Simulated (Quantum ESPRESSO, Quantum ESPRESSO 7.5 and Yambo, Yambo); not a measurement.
## SnS2 (2H monolayer): G0W0 with and without spin-orbit coupling

Wanted: the effect of spin-orbit coupling on the quasiparticle gap of SnS2 (2H monolayer).

Main program and level: Quantum ESPRESSO 7.5 and Yambo 5.3.0; PBE and many-body steps on it, plane waves.

This is a report of a sequence of runs, with most program output left out.

## 1. The structure

The cell holds 3 atoms: 1 Sn and 2 S. Its edges and angles: a = 3.617 Å, b = 3.617 Å, c = 15.000 Å, α = 90.0°, β = 90.0°, γ = 120.0°. Vacuum lies along c.

The structure was relaxed with PBE. The runs that relaxed it are not among those shown.

## 2. Empty states on the mesh, 9×9×1 mesh, 72 bands

This step: Quantum ESPRESSO 7.5; DFT, PBE, plane waves, norm-conserving pseudopotentials.

The sums over transitions need many empty states on a uniform mesh; this step solves for them.

File pw.in:

```
&control
  calculation = 'nscf'
  prefix = 'x'
  outdir = 'o'
  pseudo_dir = 'pseudo'
/
&system
  ibrav = 0
  nat = 3
  ntyp = 2
  ecutwfc = 84.0
  nbnd = 72
  force_symmorphic = .true.
/
&electrons
  conv_thr = 1e-9
  electron_maxstep = 80
  diago_full_acc = .true.
  diago_thr_init = 5e-6
/
ATOMIC_SPECIES
  Sn 118.71 Sn.upf
  S 32.06 S.upf
CELL_PARAMETERS angstrom
  3.6174317291 -0.0000000003 0.0000000000
  -1.8087158643 3.1327877740 0.0000000000
  0.0000000000 0.0000000000 15.0000000000
ATOMIC_POSITIONS crystal
  Sn 0.3333333333 0.6666666667 0.5000000000
  S 0.6666666667 0.3333333333 0.6078441703
  S 0.6666666667 0.3333333333 0.3921558297
K_POINTS automatic
  9 9 1 0 0 0
```

Command:

```sh
OMP_NUM_THREADS=1 mpirun -n 4 pw.x -nk 4 -in pw.in > pw.out
```

The job ended after 27 s (4 MPI ranks of Arm Neoverse V2, shared host; peak memory 0.72 GiB).

Numbers from this step:

| Item | Value |
| --- | --- |
| gap | 0.8424 eV |
| k of the valence top | 0, 0, 0 |
| k of the conduction bottom | 0, 0.4444, 0 |
| least direct gap | 1.096 eV |
| k points computed | 12 |
| lowest point of the top converged band, above the valence top | 26.43 eV |

On this mesh the gap is 0.842 eV.

The density comes from a self-consistent run that is not shown.

## 3. Conversion and set-up

This step: Yambo 5.3.0; conversion and set-up on PBE, plane waves, norm-conserving pseudopotentials.

The states are converted to the many-body program's format and the q mesh is built.

Command:

```sh
(cd o/x.save; p2y > p2y.log; mv SAVE ../..); yambo > setup.log
```

## 4. Scalar-relativistic

Now the one-shot GW correction: screening in the RPA, then the self-energy of the levels asked for.

This step: G0W0 on PBE, plane waves, norm-conserving pseudopotentials.

File gw1.in:

```
HF_and_locXC
gw0
dyson
ppa
em1d
rim_cut
rim_w
RandQpts= 3000000
RandGvec= 100 RL
CUTGeo= "slab z"
RandGvecW= 9 RL
EXXRLvcs= 84 Ry
VXCRLvcs= 336 Ry
Chimod= "HARTREE"
% BndsRnXp
 1 | 72 |
%
NGsBlkXp= 5.5 Ry
% LongDrXp
 1 | 1 | 0 |
%
% GbndRnge
 1 | 72 |
%
DysSolver= "n"
ExtendOut
PPAPntXp= 27.21138 eV
% QPkrange
 1 | 1 | 16 | 19 |
 5 | 5 | 16 | 19 |
%
```

Command:

```sh
OMP_NUM_THREADS=1 mpirun -n 4 yambo -F gw1.in -J gw1 -C gw1 > gw1.log
```

Numbers from this step:

* G0W0 gap on the points computed: 2.383 eV
* starting gap on the mesh: 0.8424 eV
* k of the valence top: 0, 0, 0
* k of the conduction bottom: 0, 0.4444, 0
* least direct G0W0 gap on the computed points: 2.547 eV
* Z at the valence top: 0.752
* Z at the conduction bottom: 0.7770

The gap on the mesh goes from 0.84 eV to 2.38 eV, a correction of +1.54 eV.

## 5. Empty states on the mesh, 9×9×1 mesh, 144 bands

This step: Quantum ESPRESSO 7.5; DFT, PBE with spin-orbit coupling, plane waves, norm-conserving pseudopotentials.

Edit pw.in of step 2 so:

```diff
@@ -11,4 +11,6 @@
   ecutwfc = 84.0
-  nbnd = 72
+  nbnd = 144
   force_symmorphic = .true.
+  noncolin = .true.
+  lspinorb = .true.
 /
```

Command:

```sh
OMP_NUM_THREADS=1 mpirun -n 4 pw.x -nk 4 -in pw.in > pw.out
```

It took 2.7 min on 4 MPI ranks; peak memory 1.8 GiB; 11 min of CPU time.

This step gave:

* gap: 0.8136 eV
* k of the valence top: 0, 0, 0
* k of the conduction bottom: 0, 0.4444, 0
* least direct gap: 1.067 eV
* k points computed: 12
* lowest point of the top converged band, above the valence top: 26.41 eV

On this mesh the gap is 0.814 eV.

The density comes from a self-consistent run that is not shown, made with spin-orbit coupling and fully relativistic files.

## 6. Conversion and set-up

This step: Yambo 5.3.0; conversion and set-up on PBE with spin-orbit coupling, plane waves, norm-conserving pseudopotentials.

Command:

```sh
(cd o/x.save; p2y > p2y.log; mv SAVE ../..); yambo > setup.log
```

## 7. With spin-orbit coupling

This step: G0W0 on PBE with spin-orbit coupling, plane waves, norm-conserving pseudopotentials.

File gw3.in:

```
HF_and_locXC
gw0
dyson
ppa
em1d
rim_cut
rim_w
RandQpts= 3000000
RandGvec= 100 RL
CUTGeo= "slab z"
RandGvecW= 9 RL
EXXRLvcs= 84 Ry
VXCRLvcs= 336 Ry
Chimod= "HARTREE"
% BndsRnXp
 1 | 144 |
%
NGsBlkXp= 5.5 Ry
% LongDrXp
 1 | 1 | 0 |
%
% GbndRnge
 1 | 144 |
%
DysSolver= "n"
ExtendOut
PPAPntXp= 27.21138 eV
% QPkrange
 1 | 1 | 31 | 38 |
 5 | 5 | 31 | 38 |
%
```

Command:

```sh
OMP_NUM_THREADS=1 mpirun -n 4 yambo -F gw3.in -J gw3 -C gw3 > gw3.log
```

Numbers from this step:

- G0W0 gap on the points computed: 2.352 eV
- starting gap on the mesh: 0.8136 eV
- k of the valence top: 0, 0, 0
- k of the conduction bottom: 0, 0.4444, 0
- least direct G0W0 gap on the computed points: 2.516 eV
- Z at the valence top: 0.7522
- Z at the conduction bottom: 0.7769

Against G0W0 in Yambo (9×9×1 mesh, 72 bands, screening to 74.8 eV, Godby-Needs plasmon pole), the gap moves by −0.031 eV.

## 8. The runs together

```csv
run,mesh,bands,screening cutoff (eV),DFT gap (eV),gap on the mesh (eV),direct (eV)
scalar-relativistic,9×9×1,72,74.8,0.842,2.383,2.547
with spin-orbit coupling,9×9×1,144,74.8,0.814,2.352,2.516
```

## 9. Results

```
scalar-relativistic      : 2.383 eV
with spin-orbit coupling : 2.352 eV
known limits             : not at the basis limit; no spin-orbit coupling in some runs
```

With spin-orbit coupling: −0.031 eV against scalar-relativistic, −0.029 eV of it in the start. Bands and cutoff are finite, so the gap is not at the basis limit. The miss can reach some tenths of an eV and take either sign; the mesh is an error of its own. In the G0W0 runs levels were corrected at 2 k points alone, so a gap called «on the mesh» is the least over those, and an edge elsewhere would be missed. A denser mesh or path gives a starting gap of 0.77 eV: the GW mesh misses a band edge, so its gaps are not the fundamental one.

[Paths, hosts, dates, memory and timing lines, banners, echoed tables and standing remarks are left out of the program output.]

[Logs are printed without paths, hosts, clocks, repeated set-up lines and the standing remarks that a program may print on its own settings, such as how far it seeks lower states.]

[Runs of the session that timed out or met a known fault of the program may be left out.]

[Hosts, paths, dates, database ids (printed as entryN), source tags and the programs' standing remarks are cut or masked in the printed files.]
